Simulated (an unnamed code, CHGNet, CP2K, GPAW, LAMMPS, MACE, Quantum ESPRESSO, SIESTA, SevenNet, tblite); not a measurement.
# Running water on Al(111) at 330 K (96 atoms) with CP2K, part 2 of 2

How do the settings of CP2K change the result for water on Al(111) at 330 K (96 atoms)? A plane-wave run serves as the yardstick.

Program: CP2K 2026.2; the method stands at each step. Banners, paths, timers and routine set-up lines are dropped from the logs unmarked, and long logs keep their key lines alone; longer cuts are marked.

So far. Step 2 (PBE, DZVP-UZH, 600/50 Ry, diagonalisation): Forces lie 23 % from the reference's. Step 3 (PBE, TZV2P-MOLOPT (SR for Al), 600/50 Ry …): Against the first run (23 %), the force difference from the reference is 5.6 %, with 1592 basis functions against 928; this set comes with other potentials too, so the change isn't the basis's alone.

## (4) r2SCAN, SCAN potentials, DZVP-UZH(SCAN), 600/50 Ry, diagonalisation

Method: Kohn-Sham DFT, r2SCAN, GTH-SCAN pseudopotentials, Gaussian and plane waves, DZVP-MOLOPT (UZH set), diagonalisation.

The input, input.inp:

```
&GLOBAL
  PROJECT cell
  RUN_TYPE ENERGY_FORCE
  PRINT_LEVEL LOW
&END GLOBAL
&FORCE_EVAL
  METHOD QS
  &DFT
    BASIS_SET_FILE_NAME BASIS_MOLOPT_UZH
    POTENTIAL_FILE_NAME POTENTIAL_UZH
    &MGRID
      CUTOFF 600
      REL_CUTOFF 50
      NGRIDS 5
    &END MGRID
    &QS
      EPS_DEFAULT 1.0E-12
    &END QS
    &SCF
      SCF_GUESS ATOMIC
      EPS_SCF 5.0E-06
      MAX_SCF 200
      ADDED_MOS 37
      &DIAGONALIZATION
        ALGORITHM STANDARD
      &END DIAGONALIZATION
      &SMEAR ON
        METHOD FERMI_DIRAC
        ELECTRONIC_TEMPERATURE [K] 580
      &END SMEAR
      &MIXING
        METHOD BROYDEN_MIXING
        ALPHA 0.2
        NBROYDEN 12
        BETA 0.05
      &END MIXING
      &PRINT
        &RESTART OFF
        &END RESTART
      &END PRINT
    &END SCF
    &XC
      &XC_FUNCTIONAL
        &MGGA_X_R2SCAN
        &END MGGA_X_R2SCAN
        &MGGA_C_R2SCAN
        &END MGGA_C_R2SCAN
      &END XC_FUNCTIONAL
    &END XC
    &PRINT
      &MULLIKEN ON
      &END MULLIKEN
      &HIRSHFELD ON
        SHAPE_FUNCTION DENSITY
      &END HIRSHFELD
      &MO ON
        EIGENVALUES T
        OCCUPATION_NUMBERS T
        MO_INDEX_RANGE 123 146
        &EACH
          QS_SCF 0
        &END EACH
        ADD_LAST NUMERIC
      &END MO
    &END PRINT
  &END DFT
  &SUBSYS
    &CELL
      A 8.59135 0.00000 0.00000
      B 0.00000 9.92043 0.00000
      C 0.00000 0.00000 23.01741
    &END CELL
    &TOPOLOGY
      COORD_FILE_NAME structure.xyz
      COORD_FILE_FORMAT XYZ
    &END TOPOLOGY
    &KIND Al
      BASIS_SET DZVP-MOLOPT-SCAN-GTH-q3
      POTENTIAL GTH-SCAN-q3
    &END KIND
    &KIND O
      BASIS_SET DZVP-MOLOPT-SCAN-GTH-q6
      POTENTIAL GTH-SCAN-q6
    &END KIND
    &KIND H
      BASIS_SET DZVP-MOLOPT-SCAN-GTH-q1
      POTENTIAL GTH-SCAN-q1
    &END KIND
  &END SUBSYS
  &PRINT
    &FORCES ON
    &END FORCES
  &END PRINT
&END FORCE_EVAL
```

The input, structure.xyz:

```xyz
96

[... 96 atom lines left out: the same atoms as in the first run ...]
```

Launch:

```sh
> OMP_NUM_THREADS=2 cp2k.psmp -i input.inp > output.txt
```

Numbers of over 12 decimals in the logs are rounded to 6 here.

Log:

```text
CP2K| version string:                                       CP2K version 2026.2
 CP2K| Input file name                                                 input.inp
 GLOBAL| Basis set file name                                    BASIS_MOLOPT_UZH
 GLOBAL| Potential file name                                       POTENTIAL_UZH
[... lines left out ...]
                        Smear method:                                FERMI_DIRAC
[... lines left out ...]
 Number of electrons:                                                        268
[... lines left out ...]
  Step     Update method    Convergence         Total energy    Change
[... lines left out ...]
  *** SCF run converged in    21 steps ***
[... lines left out ...]
  Fermi energy:                                                 0.033364
  Total energy:                                              -418.493606
  Total energy (extrapolated to T->0):                       -418.492629
[... lines left out ...]
 MO| E(Fermi):            0.033364 a.u.          0.907878 eV
[... lines left out ...]
     96       H      3       1.000          0.855                         0.145
  Total Charge                                                           -0.000
 !-----------------------------------------------------------------------------!
 ENERGY| Total FORCE_EVAL ( QS ) energy [hartree]           -418.493637
 FORCES| Atomic forces [hartree/bohr]
 FORCES|   Atom     x               y               z               |f|
 FORCES|      1  1.82723491E-03 -1.33231646E-03  1.33495896E-02   1.35397709E-02
 FORCES|      2 -1.34163890E-03  8.75612964E-05  1.21834847E-02   1.22574451E-02
 FORCES|      3 -6.87895566E-04 -2.61802731E-03  1.21543263E-02   1.24521048E-02
[...]
FORCES|     95  7.28512906E-03  1.78419195E-02  2.65721217E-03   1.94542533E-02
 FORCES|     96 -2.59148347E-02 -1.07213992E-02  2.17843902E-03   2.81295690E-02
 FORCES| Sum    -1.25406086E-03  5.05463836E-03 -7.12547625E-03
 FORCES| Total atomic force                                       8.82578322E-03
```

Hardware: 2 threads of Arm Neoverse N1, shared host.

Numbers from this run, and their distance from the reference:

```yaml
r_m_s_force_component: 0.532 eV/Å
r_m_s_difference_of_force_components: 149.2 meV/Å
longest_difference_of_force_vectors: 457.4 meV/Å
force_difference_over_r_m_s_force: 35.35 %
slope_of_forces_against_the_reference_s: 1.232
correlation_of_force_components: 0.9773
```

Against the first run (23 %), the force difference from the reference is 35 %; the model has changed, so this is no error of the program alone.

## (5) PBE, DZVP-UZH, 210/50 Ry, diagonalisation

Method: Kohn-Sham DFT, PBE, GTH-PBE pseudopotentials, Gaussian and plane waves, DZVP-MOLOPT (UZH set), diagonalisation.

input.inp: that of step 4 with these lines changed.

```diff
@@ -11,5 +11,4 @@
     &MGRID
-      CUTOFF 600
+      CUTOFF 210
       REL_CUTOFF 50
-      NGRIDS 5
     &END MGRID
@@ -42,7 +41,3 @@
     &XC
-      &XC_FUNCTIONAL
-        &MGGA_X_R2SCAN
-        &END MGGA_X_R2SCAN
-        &MGGA_C_R2SCAN
-        &END MGGA_C_R2SCAN
+      &XC_FUNCTIONAL PBE
       &END XC_FUNCTIONAL
@@ -72,17 +67,41 @@
     &END CELL
-    &TOPOLOGY
-      COORD_FILE_NAME structure.xyz
-      COORD_FILE_FORMAT XYZ
-    &END TOPOLOGY
+    &COORD
+      SCALED
+      Al 0.16667 0.08333 0.00000
+      Al 0.50000 0.08333 0.00000
+      Al 0.83334 0.08333 0.00000
+      Al 0.00000 0.33333 0.00000
+      Al 0.33334 0.33333 0.00000
+      Al 0.66667 0.33333 0.00000
+      Al 0.16667 0.58333 0.00000
+      Al 0.50000 0.58333 0.00000
+      Al 0.83334 0.58333 0.00000
+      Al 0.00000 0.83333 0.00000
+      Al 0.33334 0.83333 0.00000
+      Al 0.66667 0.83333 0.00000
+      Al 0.00000 0.16667 0.10159
+      Al 0.33334 0.16667 0.10159
+      Al 0.66667 0.16667 0.10159
+      Al 0.16667 0.41666 0.10159
+      Al 0.50000 0.41666 0.10159
+      Al 0.83334 0.41666 0.10159
+      Al 0.00000 0.66666 0.10159
+      Al 0.33334 0.66666 0.10159
+[... 72 atom lines left out ...]
+      H 0.70766 0.82295 0.39394
+      O 0.03849 0.98938 0.49149
+      H 0.04059 0.88878 0.48881
+      H 0.14714 0.02412 0.49581
+    &END COORD
     &KIND Al
-      BASIS_SET DZVP-MOLOPT-SCAN-GTH-q3
-      POTENTIAL GTH-SCAN-q3
+      BASIS_SET DZVP-MOLOPT-PBE-GTH-q3
+      POTENTIAL GTH-PBE-q3
     &END KIND
     &KIND O
-      BASIS_SET DZVP-MOLOPT-SCAN-GTH-q6
-      POTENTIAL GTH-SCAN-q6
+      BASIS_SET DZVP-MOLOPT-PBE-GTH-q6
+      POTENTIAL GTH-PBE-q6
     &END KIND
     &KIND H
-      BASIS_SET DZVP-MOLOPT-SCAN-GTH-q1
-      POTENTIAL GTH-SCAN-q1
+      BASIS_SET DZVP-MOLOPT-PBE-GTH-q1
+      POTENTIAL GTH-PBE-q1
     &END KIND
```

Log:

```text
CP2K| version string:                                       CP2K version 2026.2
 CP2K| Input file name                                                 input.inp
 GLOBAL| Basis set file name                                    BASIS_MOLOPT_UZH
 GLOBAL| Potential file name                                       POTENTIAL_UZH
[... lines left out ...]
                        Smear method:                                FERMI_DIRAC
[... lines left out ...]
 Number of electrons:                                                        268
[... lines left out ...]
  Step     Update method    Convergence         Total energy    Change
[... lines left out ...]
  *** SCF run converged in    18 steps ***
[... lines left out ...]
  Fermi energy:                                                 0.033931
  Total energy:                                              -418.858749
  Total energy (extrapolated to T->0):                       -418.857927
[... lines left out ...]
 MO| E(Fermi):            0.033931 a.u.          0.923321 eV
[... lines left out ...]
     96       H      3       1.000          0.862                         0.138
  Total Charge                                                           -0.000
 !-----------------------------------------------------------------------------!
 ENERGY| Total FORCE_EVAL ( QS ) energy [hartree]           -418.858792
 FORCES| Atomic forces [hartree/bohr]
 FORCES|   Atom     x               y               z               |f|
 FORCES|      1  1.79240264E-03 -1.26315129E-03  1.00901662E-02   1.03256822E-02
 FORCES|      2 -1.27788621E-03 -2.97408935E-05  9.08932537E-03   9.17876426E-03
 FORCES|      3 -6.99187581E-04 -2.40057490E-03  8.90700440E-03   9.25128913E-03
[...]
FORCES|     95  7.46780538E-03  7.94121448E-03  1.82630836E-03   1.10528913E-02
 FORCES|     96 -1.76575386E-02 -6.10520213E-03  3.53751142E-03   1.90151558E-02
 FORCES| Sum    -1.47331527E-03  7.94312539E-03 -1.98762792E-02
 FORCES| Total atomic force                                       2.14553110E-02
```

Hardware: 2 threads.

Numbers from this run, and their distance from the reference:

```
r.m.s. force component                          : 0.3986 eV/Å
r.m.s. difference of force components           : 117.9 meV/Å
longest difference of force vectors             : 656.1 meV/Å
force difference over r.m.s. force              : 27.93 %
slope of forces against the reference's         : 0.9066
correlation of force components                 : 0.9604
energy less the same-level run's                : -4.11 meV/atom
r.m.s. force difference from the same-level run : 76.41 meV/Å
```

This is a coarse setting, run to see what it loses.

Against the first run (23 %), the force difference from the reference is 28 %: the grid matters here.

The forces add up to 1.1 eV/Å instead of zero, usually a sign of too coarse a grid.

## (6) All runs compared

Differences are against the plane-wave reference, forces as r.m.s. over components; share is that over the reference's r.m.s. force, slope the least-squares factor from reference forces to these. Total energies of different programs have different zeros and aren't compared.

```csv
run,"Δ force, r.m.s. (meV/Å)",share (%),slope,cores
reference,-,-,-,4
"CP2K PBE, DZVP-UZH, 600/50 Ry, diagonalisation",95.9,22.7,0.890,2
"CP2K PBE, TZV2P-MOLOPT (SR for Al), 600/50 Ry, diagonalisation",23.5,5.56,0.996,2
"CP2K r2SCAN, SCAN potentials, DZVP-UZH(SCAN), 600/50 Ry, diagonalisation",149,35.3,1.232,2
"CP2K PBE, DZVP-UZH, 210/50 Ry, diagonalisation (coarse)",118,27.9,0.907,2
```

Rows marked coarse were listed beforehand as settings not expected to be converged; some can still land near the reference.

Mean charges by element (e), by run and scheme:

```csv
run,scheme,Al,O,H
"CP2K PBE, DZVP-UZH, 600/50 Ry, diagonalisation",Mulliken,-0.01,-0.60,+0.30
"CP2K PBE, DZVP-UZH, 600/50 Ry, diagonalisation",Hirshfeld,0.00,-0.24,+0.12
"CP2K PBE, TZV2P-MOLOPT (SR for Al), 600/50 Ry, diagonalisation",Mulliken,-0.01,-0.47,+0.24
"CP2K PBE, TZV2P-MOLOPT (SR for Al), 600/50 Ry, diagonalisation",Hirshfeld,0.00,-0.24,+0.12
"CP2K r2SCAN, SCAN potentials, DZVP-UZH(SCAN), 600/50 Ry, diagonalisation",Mulliken,0.00,-0.38,+0.19
"CP2K r2SCAN, SCAN potentials, DZVP-UZH(SCAN), 600/50 Ry, diagonalisation",Hirshfeld,0.00,-0.25,+0.13
```

Within one program, basis, potentials and functional, energies share a zero. Each run against its twin at the usual cutoff or grid and solver:

```csv
run,twin,Δ energy (meV/atom),"Δ force, r.m.s. (meV/Å)"
"CP2K PBE, DZVP-UZH, 210/50 Ry, diagonalisation","DZVP-UZH, 600/50 Ry, diagonalisation",-4.11,76.4
```

## (7) Outcome

- nearest in forces: CP2K PBE, TZV2P-MOLOPT (SR for Al), 600/50 Ry, diagonalisation, 5.6 %

**Reading.** The PBE runs in local orbitals, coarse settings apart, differ by 5.6 % (CP2K PBE, TZV2P-MOLOPT (SR for Al), 600/50 Ry, diagonalisation) to 23 % (CP2K PBE, DZVP-UZH, 600/50 Ry, diagonalisation); basis, grid and potentials can all enter. Rows with another functional or a dispersion term differ by 35 % (CP2K r2SCAN, SCAN potentials, DZVP-UZH(SCAN), 600/50 Ry, diagonalisation), which mixes the change of model with differences of basis and potentials, some of them made for another functional. Runs with settings chosen to be coarse differ by 28 % (CP2K PBE, DZVP-UZH, 210/50 Ry, diagonalisation), their programs' other errors included. CP2K PBE, DZVP-UZH, 600/50 Ry, diagonalisation softens the forces by a factor of 0.89 while following their directions (correlation 0.976); the slopes of the 4 CP2K runs lie between 0.89 and 1.23. In CP2K PBE, DZVP-UZH, 600/50 Ry, diagonalisation the difference has nearly one length on every H (0.19 eV/Å) and points along its bond, outwards: this method prefers longer bonds, and stiff bonds to hydrogen turn a small shift into a large force. Charges hang on scheme and program or settings: among these rows the mean for O runs from -0.60 to -0.24 e. With short bonds to hydrogen, sets of potentials differ among themselves by several per cent in forces even at converged cutoffs, so the reference isn't exact here either. The network of contacts between molecules at the start is that of the classical potential that made the cell, and needn't be the one that DFT or experiment would give. The reference's PBE has no dispersion term, which matters for the binding between molecules or layers. The electronic-structure runs sample only Γ, in a cell whose shortest periodic width is 9 Å.

[Also dropped from logs without a mark: logging warnings of Python, and SIESTA's first energy breakdown and zero terms.]

[Logs are printed without paths, hosts, clocks, repeated set-up lines and the standing remarks that a program may print on its own settings, such as how far it seeks lower states.]

[Hosts, paths, dates, database ids (printed as entryN), source tags and the programs' standing remarks are cut or masked in the printed files.]

[This study's Quantum ESPRESSO runs used version 7.5.]
